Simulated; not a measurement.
# From PBE to G0W0: H5PbCBr3N2 (CH(NH2)2PbBr3)

Wanted: the gap of H5PbCBr3N2 (CH(NH2)2PbBr3) with a many-body correction, and the time that it takes.

Main program and level: unnamed code; PBE, then G0W0 on it, plane waves, PAW.

The structure was built from a prototype and need not be the compound's stable phase.

## 1. Set-up

The cell holds 12 atoms: 1 C, 5 H, 2 N, 1 Pb and 3 Br. Cell: a = 5.984 Å, b = 6.014 Å, c = 6.026 Å, α = 87.3°, β = 82.9°, γ = 88.3°.

The structure was relaxed with PBE-D3(BJ). The runs that relaxed it are not among those shown. Spin-orbit coupling is left out unless a step names it. The default PAW set here is soft_2. Its files were made with PBE.

## 2. The PBE band structure

Levels along a band path and on the mesh show where this functional puts the band edges.

This step: DFT, PBE, plane waves, PAW.

File input.yaml:

```yaml
crystal:
  lattice:
    - [5.9716225396, 0.0836555227, 0.3733151612]
    - [0.0836555227, 6.0123313279, 0.1376531491]
    - [0.3733151612, 0.1376531491, 6.0126109081]
  atoms:
    - { symbol: C, position: [-0.0080806739, 0.9423259139, 0.0406767568] }
    - { symbol: H, position: [-0.0330365294, 0.7899831418, 0.1456491011] }
    - { symbol: "N", position: [0.8657410741, -0.0230587648, 0.8788331602] }
    - { symbol: "N", position: [0.1468596433, 0.076970157, 0.0860630708] }
    - { symbol: H, position: [0.7463904722, 0.8643208011, -0.1414795512] }
    - { symbol: H, position: [0.2420885112, 1.0363619344, 0.2130331227] }
    - { symbol: H, position: [0.8835436284, 0.1139345576, 0.7710105506] }
    - { symbol: H, position: [0.1827247497, 0.2235839324, 0.9983392683] }
    - { symbol: Pb, position: [0.4941329445, 0.4950148107, 0.489117386] }
    - { symbol: Br, position: [0.4824824892, 0.5355243579, -0.0080270524] }
    - { symbol: Br, position: [0.4977697506, -0.0062090058, 0.4835194981] }
    - { symbol: Br, position: [-0.001708368, 0.465964801, 0.5404305924] }
kpoints:
  mp_grid: { grid: [4, 4, 4] }
  band_path:
    path:
      - [[0.0, 0.0, 0.0], [0.5, 0.0, 0.0], [0.5, 0.5, 0.0], [0.0, 0.0, 0.0], [0.5, 0.5, 0.5], [0.5, 0.0, 0.0]]
      - [[0.5, 0.5, 0.0], [0.5, 0.5, 0.5]]
    npoints: 10
hamiltonian:
  xc: pbe
scf:
  occupations: { method: fermi_dirac, width: 0.02 }
  n_extra_bands: 8
output:
  eigenvalues: true
  write_density: true
  write_potential: true
  elf: true
  volumetric_format: npy
```

The run is started by

```
$ dft run input.yaml --threads 3 --pin off --max-ram 92160MiB --backend cuda --events-out ev --progress --plain --runs-dir out --devices 1 --max-vram 13GiB  # rebuilt from the run's record
```

Numbers of over 12 decimals in the logs are rounded to 6 here.

What it wrote:

```text
scf.n_extra_bands = 8 over 27 filled bands (N_el = 54.0): the run solves 35 bands
GPUs: using 1 of 1 available (devices: 1).
Engine: dft, x86_64-unknown-linux-gnu
Pseudopotentials: kind: paw
Pseudopotential: C, paw, valence charge 4, recommended cutoff 420 eV (normal), C.paw
Pseudopotential: H, paw, valence charge 1, recommended cutoff 420 eV (normal), H.paw
Pseudopotential: N, paw, valence charge 5, recommended cutoff 420 eV (normal), N.paw
Pseudopotential: Pb, paw, valence charge 14, recommended cutoff 420 eV (normal), Pb.paw
Pseudopotential: Br, paw, valence charge 7, recommended cutoff 420 eV (normal), Br.paw
Functional definition: PBE
  parameter kappa = 0.804
  parameter beta = 0.066725
  exchange = pbe_x(kappa = kappa, mu = beta*pi^2/3)
  correlation = pbe_c(beta = beta)
device memory: the entry about to start is reckoned to put 3.9 GiB on a device that reports 47.8 GiB free (of which the cap on the GPU budget leaves the run 13.0 GiB)
GPU FFT provider: cuFFT
GPU libraries: cuBLAS 13.8.2, cuFFT 12.4.0, cuSOLVER 12.3.4
Crystal: 12 atoms, lattice volume = 214.888 Å³
Basis set: ecut = 420 eV, 4169 PW (Γ)
Bands: 35, of which v1, the nominal top of the filled ones, is band 27 counted from 1 (26 counted from 0)
Symmetry: 1 space group operations
Space group: P1 (ITA 1), of the structure as read, at distance tolerance 6.0e-5 Å
k-points: 36 of 64 (time reversal used)
Non-local potential: C, projectors of the file, l = 0: 2, l = 1: 2, l = 2: 1
Non-local potential: H, projectors of the file, l = 0: 2, l = 1: 1
Non-local potential: N, projectors of the file, l = 0: 2, l = 1: 2, l = 2: 1
Non-local potential: Pb, projectors of the file, l = 0: 2, l = 1: 2, l = 2: 2, l = 3: 2
Non-local potential: Br, projectors of the file, l = 0: 2, l = 1: 2, l = 2: 2
PAW form: soft (Blöchl's): semilocal exchange-correlation on the pseudo side does not see the compensation charge
PAW one-centre angular grid: C, 110 points (default); XC on 64 Gauss nodes
PAW one-centre angular grid: H, 110 points (default); XC on 64 Gauss nodes
PAW one-centre angular grid: N, 110 points (default); XC on 64 Gauss nodes
PAW one-centre angular grid: Pb, 590 points (default); XC on 64 Gauss nodes
PAW one-centre angular grid: Br, 110 points (default); XC on 64 Gauss nodes
Initial density: superposition of atomic densities (neutral atoms: chi_scale 0, normalization atom), corrected by the library's trained network
Initial wavefunctions: pseudopotential atomic-orbital guess
GPU buffer pool allocated for 81000 grid points (all kernels)
GPU transforms: local potential and band sums: pruned to the plane-wave sphere, on 40×45×45
Functional: x = pbe(κ = 0.804, μ = 0.219515), c = pbe(β = 0.066725)
SCF iter   1: F=—  HF=-21360.228342 eV  |F-HF|=—  |Δ(HF+E_count)|=         —  Δρ=3.14e-3  dr2=3.07e-2  ethr=1.77e-3  ⟨swp⟩=8.6  Hψ=6936  notcnv=0  defer=1
preconditioner: auto → Resta (q_TF=auto, 2.167 Å⁻¹)  ε∞=2.9  [insulator: Δε(μ)=1.986 eV  Ē_g=13.422 eV  σ=0.020 eV  W_gap=1.00  n_scr=32 (ndim 8)  ℏωp=18.3 eV  f_vac=0.084  D(μ)=0.00/eV (n_scr^D=0)  ε∞_Penn≈2.9]
SCF iter   2: F=—  HF=-21360.220998 eV  |F-HF|=—  |Δ(HF+E_count)|=   7.34e-3  Δρ=1.41e-3  dr2=6.10e-3  ethr=5.69e-5  ⟨swp⟩=2.2  Hψ=2358  notcnv=0  defer=119
SCF iter   3: F=—  HF=-21360.219270 eV  |F-HF|=—  |Δ(HF+E_count)|=   1.73e-3  Δρ=3.62e-4  dr2=5.83e-4  ethr=1.13e-5  ⟨swp⟩=2.0  Hψ=1917  notcnv=0  defer=119
SCF iter   4: F=—  HF=-21360.219273 eV  |F-HF|=—  |Δ(HF+E_count)|=   3.08e-6  Δρ=2.13e-4  dr2=1.07e-4  ethr=1.08e-6  ⟨swp⟩=2.0  Hψ=2130  notcnv=0  defer=119
SCF iter   5: F=—  HF=-21360.219305 eV  |F-HF|=—  |Δ(HF+E_count)|=   3.22e-5  Δρ=1.05e-4  dr2=2.36e-5  ethr=1.97e-7  ⟨swp⟩=2.0  Hψ=2021  notcnv=0  defer=119
SCF iter   6: F=—  HF=-21360.219236 eV  |F-HF|=—  |Δ(HF+E_count)|=   6.98e-5  Δρ=2.32e-5  dr2=1.23e-6  ethr=4.37e-8  ⟨swp⟩=2.0  Hψ=1925  notcnv=0  defer=119
SCF iter   7: F=—  HF=-21360.219237 eV  |F-HF|=—  |Δ(HF+E_count)|=   1.07e-6  Δρ=9.99e-6  dr2=2.15e-7  ethr=2.29e-9  ⟨swp⟩=2.0  Hψ=2112  notcnv=0  defer=119
SCF iter   8: F=-21360.219237 eV  HF=-21360.219237 eV  |F-HF|=1.77e-8  |Δ(HF+E_count)|=   1.64e-7  Δρ=2.73e-6  dr2=2.28e-8  ethr=1.85e-10  ⟨swp⟩=10.3  Hψ=4713  notcnv=0
SCF 1 converged in 8 iterations: F = -21360.219237 eV  dr2 = 2.28e-8
  greatest PAW one-centre occupation: 0.982 electrons in one spin orbital (limit 2), on the Pb atom at site 8 (counted from 0), in its partial waves of l = 2
device memory: the entry about to start is reckoned to put 2.7 GiB on a device that reports 42.5 GiB free (of which the cap on the GPU budget leaves the run 13.0 GiB)
NSCF: frozen V_eff on 62 k-points
SCF converged after 8 iterations
Free energy (F): -21360.219237 eV
Harris-Foulkes:  -21360.219237 eV  (|F-HF|=1.77e-8)
Internal energy: -21360.219237 eV  (E = F + TS)
E sigma→0 (E₀):  -21360.219237 eV
Fermi energy:    3.361728 eV
--- Per-component energies (eV) ---
  E_band       = -345.396794
  E_kinetic    = 1109.071990
  E_local      = -3322.002781  (includes V_loc(G=0)·N_el)
  E_nonlocal   = 688.909290
  E_hartree    = 1151.272680
  E_xc         = -1224.470174
  E_vxc        = -708.871317  (∫ρ·V_xc dr)
  E_paw        = -17501.167895  (= ΣΔE_a)
  E_vpaw       = -415.043615  (= ΣTr[D̂ρ^β])
  E_aug_tail   = -0.006151  (compensation charges beyond the density's cutoff)
  E_ewald      = -2261.826194
  E_smearing   = -0.000000  (= −TS)
  E_closure    = -0.000000  (closes the sum)
  Σ components = -21360.219237   (vs F -21360.219237, Δ=0.00e0)
--- Band table (eV; the first three rows and the last of 36) ---
  k-point 0: bands = [... 23 lower, 0.8465, 0.9133, 1.0203, 1.2406, 5.7847, 6.7959, 7.5337, 7.9784, ... 4 higher]
  k-point 1: bands = [... 23 lower, 0.8352, 0.9364, 1.0174, 1.1676, 5.8467, 6.4690, 7.2105, 7.6498, ... 4 higher]
  k-point 2: bands = [... 23 lower, 0.8548, 0.9369, 1.0776, 1.3328, 5.1588, 5.9061, 7.5021, 7.6205, ... 4 higher]
  k-point 35: bands = [... 23 lower, 1.0816, 1.2880, 1.3929, 2.3834, 4.3406, 4.4177, 4.4943, 5.8675, ... 4 higher]
```

The job ended after 9.6 s (1 × NVIDIA H100 80GB HBM3 (shared by 6 runs) with 3 threads of AMD EPYC 7R13 (Zen 3), shared host; peak memory 1.1 GiB).

Numbers from this step:

| Item | Value |
| --- | --- |
| filled bands | 27 |
| gap | 1.955 eV |
| valence top at | R |
| conduction bottom at | k = (0.450, 0.450, 0.450) |
| least direct gap | 1.957 eV |

Over mesh and path the gap is 1.955 eV, from k = (0.500, 0.500, 0.500) to k = (0.450, 0.450, 0.450). The least direct gap found is 1.957 eV, at k = (0.500, 0.500, 0.500). On the 4×4×4 mesh alone the same run gives 1.957 eV, so that mesh misses an edge of PBE: 1.957 − 1.955 = +0.002 eV.

The electronic bands at the labelled points (eV, zero at the top of the highest nominally filled band):

| point | band 24 | band 25 | band 26 | band 27 | band 28 | band 29 | band 30 | band 31 |
| --- | --- | --- | --- | --- | --- | --- | --- | --- |
| Γ | -1.54 | -1.47 | -1.36 | -1.14 | 3.40 | 4.41 | 5.15 | 5.59 |
| halfway | -1.59 | -1.50 | -1.36 | -1.22 | 3.39 | 4.08 | 4.92 | 5.33 |
| X | -1.60 | -1.47 | -1.35 | -1.03 | 2.88 | 3.38 | 5.00 | 5.45 |
| halfway | -1.61 | -1.48 | -1.22 | -0.90 | 2.66 | 3.40 | 3.93 | 4.96 |
| M | -1.63 | -1.48 | -1.06 | -0.47 | 2.38 | 2.45 | 3.43 | 4.85 |
| halfway | -1.60 | -1.44 | -1.29 | -1.16 | 3.39 | 3.81 | 4.20 | 5.03 |
| Γ | -1.54 | -1.47 | -1.36 | -1.14 | 3.40 | 4.41 | 5.15 | 5.59 |
| halfway | -1.55 | -1.38 | -1.20 | -1.00 | 3.27 | 3.45 | 4.05 | 4.22 |
| R | -1.30 | -1.10 | -0.99 | 0.00 | 1.96 | 2.03 | 2.11 | 3.48 |
| halfway | -1.43 | -1.29 | -1.09 | -0.84 | 2.46 | 3.30 | 3.65 | 3.98 |
| X | -1.60 | -1.47 | -1.35 | -1.03 | 2.88 | 3.38 | 5.00 | 5.45 |
| jump to M | -1.63 | -1.48 | -1.06 | -0.47 | 2.38 | 2.45 | 3.43 | 4.85 |
| halfway | -1.43 | -1.25 | -1.05 | -0.36 | 2.16 | 2.24 | 3.39 | 3.68 |
| R | -1.30 | -1.10 | -0.99 | 0.00 | 1.96 | 2.03 | 2.11 | 3.48 |

Electrostatic potential energy in the bc plane at fractional x = 0.967, with atoms of C and H and Br within 0.2 Å of it. With pseudopotentials it is smooth inside the atoms' cores, unlike the true potential.

Ten even steps from '_' (-61 eV) to '@' (8 eV), each cell a mean:
```
**%%@@@@@@@@@@@@@@@@@@@@@@@@%%**==
**%%@@@@@@@@@@@@@@@@@@@@@@@@@@%%**
##%%@@@@@@@@@@@@@@@@@@@@@@@@@@%%**
%%%%%%@@@@@@@@@@@@@@@@@@@@@@@@@@%%
@@@@%%@@@@@@@@%%%%@@@@@@@@@@@@@@@@
@@@@@@@@@@@@##====**@@@@@@@@@@@@@@
@@@@@@@@@@%%--____..##@@@@@@@@@@@@
@@@@@@@@@@%%::______++@@@@@@@@@@@@
@@@@@@@@@@%%==____..**@@@@@@@@@@@@
@@@@@@@@@@@@##++==**%%@@@@@@@@@@@@
@@@@@@@@@@@@@@@@%%@@@@@@@@@@@@@@@@
@@@@@@@@@@@@@@@@@@@@@@@@@@@@@@@@@@
@@@@@@@@@@@@@@@@@@@@@@@@@@@@@@@@@@
@@@@@@@@@@@@@@@@@@@@@@@@%%++**%%%%
##%%@@@@@@@@@@@@@@@@@@@@##::==++==
--%%@@@@@@@@@@@@@@@@@@@@@@##++..__
--##@@@@@@@@@@@@@@@@@@@@@@@@**..__
```
Columns run along b (6.0 Å; values clipped at the 3rd and 97th percentile), rows up along c (6.0 Å). Atoms in or near the plane, at fractional coordinates: C at (0.94, 0.04), H at (0.79, 0.15), Br at (0.47, 0.54).

ELF in the bc plane at fractional x = 0.967, with atoms of C and H and Br within 0.2 Å of it. It is the smooth field of the valence electrons, not physical close to the nuclei.

Ten even steps from '_' (0.01 × 1e-1) to '@' (9.95 × 1e-1), each cell a mean:
```
##--______________________::==##%%
**==::____________________::++%%%%
##**++::____::----::..____::**%%%%
##%%%%--__::**####**==..__..++####
**##**::..**%%%%%%%%##==____::++**
----....==%%%%%%%%%%%%##::____..::
______::**%%##--::**%%%%++..______
______--##%%##..__==%%%%**::______
______--##%%%%==::**%%%%++::______
______::++%%%%%%%%%%%%##==..______
________::**%%%%%%%%##==..________
__________::++**##**--____..::..__
::----..____..----::____==%%%%++::
++++++--..____________--@@@@@@%%++
****++==..____________**@@@@@@%%++
==++==::..____________++@@@@@@**..
==--..________________..++****==::
```
Columns run along b (6.0 Å), rows up along c (6.0 Å). Atoms in or near the plane, at fractional coordinates: C at (0.94, 0.04), H at (0.79, 0.15), Br at (0.47, 0.54).

(Continued in part 2 of 2.)

[Paths, hosts, dates, memory and timing lines, banners, echoed tables and standing remarks are left out of the program output.]

[Logs are printed without paths, hosts, clocks, repeated set-up lines and the standing remarks that a program may print on its own settings, such as how far it seeks lower states.]

[Runs of the session that timed out or met a known fault of the program may be left out.]

[Cells called generated may have been cut or substituted from an entry of the Crystallography Open Database or the Materials Project.]

[Hosts, paths, dates, database ids (printed as entryN), source tags and the programs' standing remarks are cut or masked in the printed files.]

[Where an RPA ε∞ is given, it is that of the G0W0 mesh and is not shown converged in it. Names of k-points follow the symmetry that the program found, which can be lower than the space group named. Band edges on a path are those of the sampled points; other points can move an edge, and change direct to indirect where valleys lie close.]

[Hybrid gaps are those of their k-mesh and are not shown converged in it.]
